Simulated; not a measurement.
# InTe monolayer under biaxial strain in the plane of the sheet, part 3 of 3

Aim: how do the optical modes of InTe monolayer shift and split under this strain?

DFT PBE, scalar-relativistic, plane waves, PAW; PAW set soft_1.

So far, highest optical mode at the zone centre (no LO-TO term) (cm⁻¹): step 4 (zone-centre response at rest) 194; step 6 (strain 5 %) 179.

## (7) Relaxation of a member: biaxial strain of -3 % in the plane of the sheet

The cell takes a biaxial strain of -3 % in the plane of the sheet. The cell is held, and the atoms relax in it.

Input file input.yaml:

```yaml
crystal:
  lattice:
    - [4.2517421618, 0.0, 0.0]
    - [-2.1258710809, 3.6821167225, 0.0]
    - [0.0, 0.0, 34.500008]
  atoms:
    - { symbol: In, position: [0.3333333333, 0.6666666667, 0.3596513328] }
    - { symbol: In, position: [0.3333333333, 0.6666666667, 0.2780296787] }
    - { symbol: Te, position: [0.6666666667, 0.3333333333, 0.401095182] }
    - { symbol: Te, position: [0.6666666667, 0.3333333333, 0.2365858295] }
  periodic: [true, true, false]
kpoints:
  mp_grid: { grid: [9, 9, 1] }
hamiltonian:
  xc: pbe
  pseudopotentials: { kind: paw, paw: { folder: soft_1 } }
scf:
  occupations: { method: gaussian, width: 0.02 }
output:
  forces: true
  stress: true
  eigenvalues: true
relax:
  adjacent_minimum: "off"
  f_tol: 0.001
  max_steps: 60
```

On the command line:

```bash
$ dft run input.yaml --threads 4 --pin off --max-ram 16384MiB --backend cpu --events-out ev --progress --plain --runs-dir out
```

Numbers of over 12 decimals in the logs are rounded to 6 here.

Output:

```text
[...]
Crystal: 4 atoms, lattice volume = 540.112 Å³
Basis set: ecut = 420 eV, 10501 PW (Γ), exchange–correlation on 60×60×480 points (8 copies of the dense FFT grid, shifted against one another)
Bands: 35, of which v1, the nominal top of the filled ones, is band 29 counted from 1 (28 counted from 0)
Symmetry: 12 space group operations
[...]
F+E_penalty+E_count = -25157.24705361 eV   max|allowed force component| = 8.370e-4 eV/Å
  cell:  # Å, volume = 540.1118 Å³
    - [4.251742, 0.0, 0.0]
    - [-2.125871, 3.682117, 0.0]
    - [0.0, 0.0, 34.500008]
  atoms:
    - { symbol: In, position: [0.333333, 0.666667, 0.359605] }
    - { symbol: In, position: [0.333333, 0.666667, 0.278076] }
    - { symbol: Te, position: [0.666667, 0.333333, 0.401723] }
    - { symbol: Te, position: [0.666667, 0.333333, 0.235958] }
[key lines of the parts left out:]
SCF converged after 5 iterations
Free energy (F): -25157.247054 eV
Fermi energy:    -4.597577 eV
P = ½ c Tr σ = 1.7687 N/m
```

Wall time 16 s (4 threads of Intel Xeon Platinum 8488C (Sapphire Rapids), shared host); peak memory 0.96 GiB; 61 s of CPU time.

Step by step:

| step | energy less that of the first step (eV) | largest force component (eV/Å) |
| --- | --- | --- |
| 1 | 0.0000 | 0.1459 |
| 2 | 0.0028 | 0.2006 |
| 3 | -0.0032 | 0.0041 |
| 4 | -0.0032 | 0.0008 |

Relaxation step 2 was tried and not accepted.

Forces are held to the 12 operations that the run works with; a distortion that breaks them can't arise in this run.

The atoms that moved most (Å):

| atom | dx | dy | dz | length |
| --- | --- | --- | --- | --- |
| Te4 | 0.000 | 0.000 | -0.022 | 0.022 |
| Te3 | 0.000 | 0.000 | 0.022 | 0.022 |

Numbers from this step:

* gap on the k-mesh: 1.686 eV
* area per atom: 3.914 Å²

The largest force component left is 0.84 meV/Å.

## (8) Modes of this member: biaxial strain of -3 % in the plane of the sheet

The zone-centre modes follow for biaxial strain of -3 % in the plane of the sheet.

Input file input.yaml:

```yaml
crystal:
  lattice:
    - [4.2517421618, 0.0, 0.0]
    - [-2.1258710809, 3.6821167225, 0.0]
    - [0.0, 0.0, 34.500008]
  atoms:
    - { symbol: In, position: [0.3333333333, 0.6666666667, 0.3596052784] }
    - { symbol: In, position: [0.3333333333, 0.6666666667, 0.2780757331] }
    - { symbol: Te, position: [0.6666666667, 0.3333333333, 0.4017233045] }
    - { symbol: Te, position: [0.6666666667, 0.3333333333, 0.235957707] }
  periodic: [true, true, false]
kpoints:
  mp_grid: { grid: [9, 9, 1] }
hamiltonian:
  xc: pbe
  pseudopotentials: { kind: paw, paw: { folder: soft_1 } }
scf:
  occupations: { method: fixed }
output:
  eigenvalues: true
phonons:
  method: dfpt
```

Output:

```text
[...]
Crystal: 4 atoms, lattice volume = 540.112 Å³
Basis set: ecut = 420 eV, 10501 PW (Γ), exchange–correlation on 60×60×480 points (8 copies of the dense FFT grid, shifted against one another)
Bands: 35, of which v1, the nominal top of the filled ones, is band 29 counted from 1 (28 counted from 0)
Symmetry: 12 space group operations
[...]
k-point 24: bands = [... 25 lower, -7.5188, -7.2194, -6.8600, -6.0206, -2.9428, -2.6497, -1.8820, -0.6087, ... 2 higher]
  ° read free of the cell's end (the report's vacuum.weakly_bound_levels)
[...]
ASR residual: 3.907e-5 → 0.000e0 eV/Å²; symmetrization residual: 7.920e-5 eV/Å²
[...]
ASR residual per site (eV/Å²): 3.91e-5 3.67e-5 3.42e-5 1.17e-5
[...]
[key lines of the parts left out:]
SCF converged after 12 iterations
Free energy (F): -25157.247054 eV
Fermi energy:    -5.440687 eV
```

It took 88 s on 4 threads; peak memory 2.1 GiB; 5.4 min of CPU time.

This step gave:

| Item | Value |
| --- | --- |
| sum-rule residual before enforcement | 3.91e-5 eV/Å² |
| highest optical mode at the zone centre (no LO-TO term) | 202.3 cm⁻¹ |
| lowest optical zone-centre mode | 31.2 cm⁻¹ |

Without the LO-TO term. Patterns of degenerate modes are one choice out of their space. The modes at Γ (shares of kinetic energy by element, %):

| mode | frequency (cm⁻¹) | symmetry | In % | Te % |
| --- | --- | --- | --- | --- |
| 1 | 0.0 | acoustic | 47 | 53 |
| 2 | 0.0 | acoustic | 47 | 53 |
| 3 | 0.0 | acoustic | 47 | 53 |
| 4 | 31.2 | E'' | 48 | 52 |
| 5 | 31.2 | E'' | 48 | 52 |
| 6 | 82.3 | A1' | 17 | 83 |
| 7 | 135.6 | E'' | 52 | 48 |
| 8 | 135.6 | E'' | 52 | 48 |
| 9 | 139.7 | E' | 53 | 47 |
| 10 | 139.7 | E' | 53 | 47 |
| 11 | 162.6 | A2'' | 53 | 47 |
| 12 | 202.3 | A1' | 83 | 17 |

The lowest optical mode is real, 31.2 cm⁻¹, and the highest lies at 202.3 cm⁻¹.

For the highest optical mode at the zone centre (no LO-TO term), step 4 gave 194 cm⁻¹; this run, with strain -3 %, gives 202 cm⁻¹ (+4 %).

## (9) The series together

The members are set side by side, also those not shown above.

Energies are extrapolated to zero smearing, and E0 is that at rest; the cell is clamped and the atoms are relaxed. State of the crystal along the series:

| strain (%) | E - E0 (meV/atom) | gap on mesh (eV) |
| --- | --- | --- |
| -3 | 12.91 | 1.686 |
| -2 | 5.606 | 1.71 |
| -1 | 1.37 | 1.525 |
| 0 | 0 | 1.345 |
| 1 | 1.313 | 1.173 |
| 2 | 5.111 | 1.009 |
| 3 | 11.22 | 0.8556 |
| 4 | 19.48 | 0.713 |
| 5 | 29.72 | 0.5826 |

Optical modes are counted from below at rest and tracked from member to member by their patterns, and modes that stay within 0.3 cm⁻¹ of each other stand once; labels, where given, are those at rest; the cell is clamped and the atoms are relaxed. Optical modes along the series:

| strain (%) | optical mode 1 E'' (cm⁻¹) | optical mode 2 A1' (cm⁻¹) | optical mode 3 E'' (cm⁻¹) | optical mode 4 E' (cm⁻¹) | optical mode 5 A2'' (cm⁻¹) | optical mode 6 A1' (cm⁻¹) |
| --- | --- | --- | --- | --- | --- | --- |
| -3 | 31.2 | 82.32 | 135.6 | 139.7 | 162.6 | 202.3 |
| -2 | 31.24 | 81.42 | 134 | 138.2 | 159.3 | 199.6 |
| -1 | 31.26 | 80.47 | 132.3 | 136.6 | 156 | 196.8 |
| 0 | 31.24 | 79.46 | 130.5 | 134.9 | 152.7 | 194 |
| 1 | 31.19 | 78.4 | 128.5 | 133 | 149.3 | 191.2 |
| 2 | 31.11 | 77.27 | 126.4 | 131.1 | 145.7 | 188.3 |
| 3 | 30.99 | 76.07 | 124.2 | 129 | 142 | 185.3 |
| 4 | 30.82 | 74.82 | 122 | 126.9 | 138.1 | 182.2 |
| 5 | 30.63 | 73.51 | 119.7 | 124.6 | 133.9 | 179.1 |

Value and slope at zero strain of a cubic (a lower polynomial where under five rows exist) through the rows within 2 % of rest. Slopes at rest:

| mode | frequency (cm⁻¹) | shift per percent of strain (cm⁻¹) |
| --- | --- | --- |
| optical mode 1 E'' | 31.2 | -0.04 |
| optical mode 2 A1' | 79.5 | -1.03 |
| optical mode 3 E'' | 130.5 | -1.91 |
| optical mode 4 E' | 134.9 | -1.8 |
| optical mode 5 A2'' | 152.7 | -3.38 |
| optical mode 6 A1' | 194 | -2.82 |

## (10) What came out

```json
{
 "members": "9",
 "highest optical mode at the zone centre (no LO-TO term), at rest": "194.0 cm⁻¹",
 "optical mode 3 E'', shift per percent": "-1.91 cm⁻¹",
 "optical mode 4 E', shift per percent": "-1.80 cm⁻¹",
 "optical mode 5 A2'', shift per percent": "-3.38 cm⁻¹",
 "optical mode 6 A1', shift per percent": "-2.82 cm⁻¹"
}
```

**Reading.** The fastest shift in the table of slopes is -3.4 cm⁻¹ for each percent (optical mode 5 A2''). These are harmonic frequencies at zero temperature: anharmonic shifts, linewidths and thermal expansion are left out. Spin-orbit coupling is left out, which can matter for the heavy elements here. The starting cell was built on a prototype and not taken from a measurement. Only the zone centre was solved, so an instability at another wavevector cannot show here. In a sheet the LO-TO splitting vanishes at the zone centre, so no such term is missing here.

[Logs are printed without paths, hosts, clocks, repeated set-up lines and the standing remarks that a program may print on its own settings, such as how far it seeks lower states.]

[Hosts, paths, dates, database ids (printed as entryN), source tags and the programs' standing remarks are cut or masked in the printed files.]
